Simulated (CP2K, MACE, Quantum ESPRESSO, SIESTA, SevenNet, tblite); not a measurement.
# Bi in place of Cu in Σ13 (320)[001] symmetric tilt boundary in Cu with 13 % Al, 0 of 10 solute atoms at the boundaries (76 atoms): do the methods agree on the site?

At which of several sites of Σ13 (320)[001] symmetric tilt boundary in Cu with 13 % Al, 0 of 10 solute atoms at the boundaries (76 atoms) does Bi in place of Cu cost least, and do cheaper methods find the same site as plane waves?

The results are calculated values.

In doubt: a PseudoDojo file used here is known to give poor structures and forces (SIESTA), which bears on pressures, cells, forces and phonons.

## (1) Set-up

The cell holds 76 atoms (66 Cu and 10 Al), with edges of 7.37, 6.89 and 19.81 Å. Recipe: Two grains of Cu, mirror images, two boundaries a cell, the joint chosen and relaxed with the MACE-MP-0b2 potential; the cell scaled by Vegard's rule for 10 Al among 76 atoms, 0 of them put at random on the 25 sites nearest the other grain and the rest on the 25 sites farthest from it; atoms relaxed with that potential at fixed cell. Lattice constants are starting values near those of PBE. Then the atoms were relaxed with MACE MPA-0 medium in the fixed cell. Regions: lower grain, 42 atoms; upper grain, 34 atoms.

## (2) The reference input

Quantum ESPRESSO 7.5: Kohn-Sham DFT, PBE, SSSP efficiency 1.3.0 pseudopotentials, plane waves. Its input, pw.in, for the unchanged cell:

```
&control
  calculation = 'scf'
  pseudo_dir = './pseudo'
  outdir = './tmp'
  disk_io = 'none'
  tprnfor = .true.
  tstress = .true.
/
&system
  ibrav = 0
  nat = 76
  ntyp = 2
  ecutwfc = 60
  ecutrho = 480
  nosym = .true.
  occupations = 'smearing'
  smearing = 'fd'
  degauss = 0.003675
/
&electrons
  conv_thr = 3.8e-07
  electron_maxstep = 100
  mixing_beta = 0.2
  mixing_mode = 'local-TF'
  diagonalization = 'david'
/
ATOMIC_SPECIES
Cu 63.546 Cu.upf
Al 26.982 Al.upf
CELL_PARAMETERS angstrom
7.36996 0.00000 0.00000
1.84249 6.64319 0.00000
0.00000 0.00000 19.80960
ATOMIC_POSITIONS crystal
Cu 0.19013 0.24610 0.99831
Cu 0.28858 0.83860 0.99379
Cu 0.38185 0.46630 0.05641
Cu 0.49430 0.07371 0.06153
[... 70 atom lines left out ...]
Cu 0.82739 0.69197 0.56852
Cu 0.92589 0.30095 0.55793
K_POINTS gamma
```

```console
$ OMP_NUM_THREADS=1 mpirun -np 4 pw.x -in pw.in > output.txt
```

Run time: 2.4 min. Hardware: 4 MPI ranks of AMD EPYC 9R45, shared host; peak memory 4.5 GiB.

It converged with an r.m.s. force component of 0.11 eV/Å and a pressure of -2.1 GPa.

## (3) Programs and settings

The levels share the cells and solve them as single points, though not every level runs every cell. CPU time is summed over a level's finished runs, on a host shared with the other runs, so it is rough; the force column is the median over cells of the r.m.s. difference of force components from the reference.

| level | basis or training data | k-points | runs finished | CPU time | peak memory (GiB) | force difference (meV/Å) |
| --- | --- | --- | --- | --- | --- | --- |
| QE, PBE | plane waves, SSSP efficiency, 60/480 Ry | Γ | 4 of 4 | 43 min | 4.5 | reference |
| CP2K double zeta, PBE | DZVP-MOLOPT-SR, GTH-PBE potentials, 800 Ry | Γ | 3 of 3 | - | - | 23 |
| SIESTA DZP, PBE | DZP orbitals, shift 0.01 Ry, mesh 500 Ry | Γ | 3 of 3 | - | - | 68 |
| CP2K double zeta, PBEsol | DZVP-MOLOPT-SR, GTH-PBE potentials, 800 Ry | Γ | 3 of 3 | - | - | 37 |
| tblite GFN1-xTB | tight binding with its own dispersion term | Γ | 3 of 3 | - | - | 327 |
| MACE MPA-0 medium | trained on PBE(+U) plane-wave data | - | 4 of 4 | - | - | 127 |
| SevenNet 0 | trained on PBE(+U) plane-wave data | - | 4 of 4 | - | - | 143 |

The reference's own r.m.s. force component runs from 115 to 155 meV/Å over these cells. MACE MPA-0 medium relaxed the atoms, so in the cells that it relaxed its own forces are small, and its entry isn't an independent test there.

## (4) The sites

Each changed cell was relaxed with MACE MPA-0 medium before the single points. Neighbours are the site's nearest atoms before the change.

```csv
site,nearest atoms,their mean distance (Å),atoms within 6 Å,region,largest move on relaxing (Å),longest force left in the reference (eV/Å)
Cu72,AlCu11,2.62,77,upper grain,1.25,0.75
Cu41,AlCu9,2.51,70,lower grain,0.99,0.71
Cu50,Al5Cu7,2.68,73,lower grain,1.16,1.01
```

## (5) Site energies

All changed cells hold the same atoms, so within one level their energies compare with no chemical potential. Energies in eV, less that of Cu72, the reference's cheapest site; the last column is the largest deviation from the reference once each row's mean is taken off.

```csv
level,Cu72,Cu41,Cu50,cheapest,largest deviation
"QE, PBE",0.00,0.06,1.33,Cu72,-
"CP2K double zeta, PBE",0.00,0.21,1.49,Cu72,0.10
"SIESTA DZP, PBE",0.00,0.19,1.36,Cu72,0.08
"CP2K double zeta, PBEsol",0.00,-0.01,1.24,Cu41,0.05
tblite GFN1-xTB,0.00,-0.24,0.71,Cu41,0.31
MACE MPA-0 medium,0.00,0.15,0.10,Cu72,0.85
SevenNet 0,0.00,0.23,0.40,Cu72,0.68
```

## (6) Outcome

In the reference the cheapest site is Cu72 (AlCu11, upper grain) and the dearest Cu50 (Al5Cu7, lower grain), 1.3 eV higher. 4 of the 6 other levels pick the same cheapest site; CP2K double zeta, PBEsol picks Cu41 and tblite GFN1-xTB picks Cu41. The two cheapest sites lie only 0.063 eV apart in the reference, so their order is fragile.

CP2K double zeta, PBEsol follows the reference most closely (0.05 eV at worst) and MACE MPA-0 medium least (0.85 eV). The other programs at PBE deviate by 0.10 eV at most, the learned potentials by 0.68 to 0.85 eV.

**Limits.** The geometries are those of MACE MPA-0 medium; forces of up to 1.0 eV/Å remain in the reference, so relaxing in DFT would lower the energies, by amounts that can differ from site to site and can change the order. For MACE MPA-0 medium alone these are relaxed energies. Defects interact with their periodic images. Atoms moved by over 1 Å in some relaxations, so part of the differences can come from the host's rearranging. Only 3 of the 66 Cu sites are compared. Learned potentials don't solve for electrons, so the charge or spin state of a defect can't be set in them. The reference samples only Γ, in a cell whose shortest periodic width is 7 Å. The reference isn't exact: its cutoffs and mesh weren't converged further here. SIESTA's automatically made basis is far from complete, and its potentials were converted by us (checked for H, C, O, Si, Ge and Ca alone). The learned potentials mimic data converged in k, so the sampling error of the reference's coarse mesh counts against them here, while programs on the same mesh share it. The reference has no spin polarisation, so local moments can't form. Where levels are smeared, the DFT runs use Fermi–Dirac occupations at 580 K (0.05 eV), and energies are free energies.

[Logs are printed without paths, hosts, clocks, repeated set-up lines and the standing remarks that a program may print on its own settings, such as how far it seeks lower states.]

[Hosts, paths, dates, database ids (printed as entryN), source tags and the programs' standing remarks are cut or masked in the printed files.]
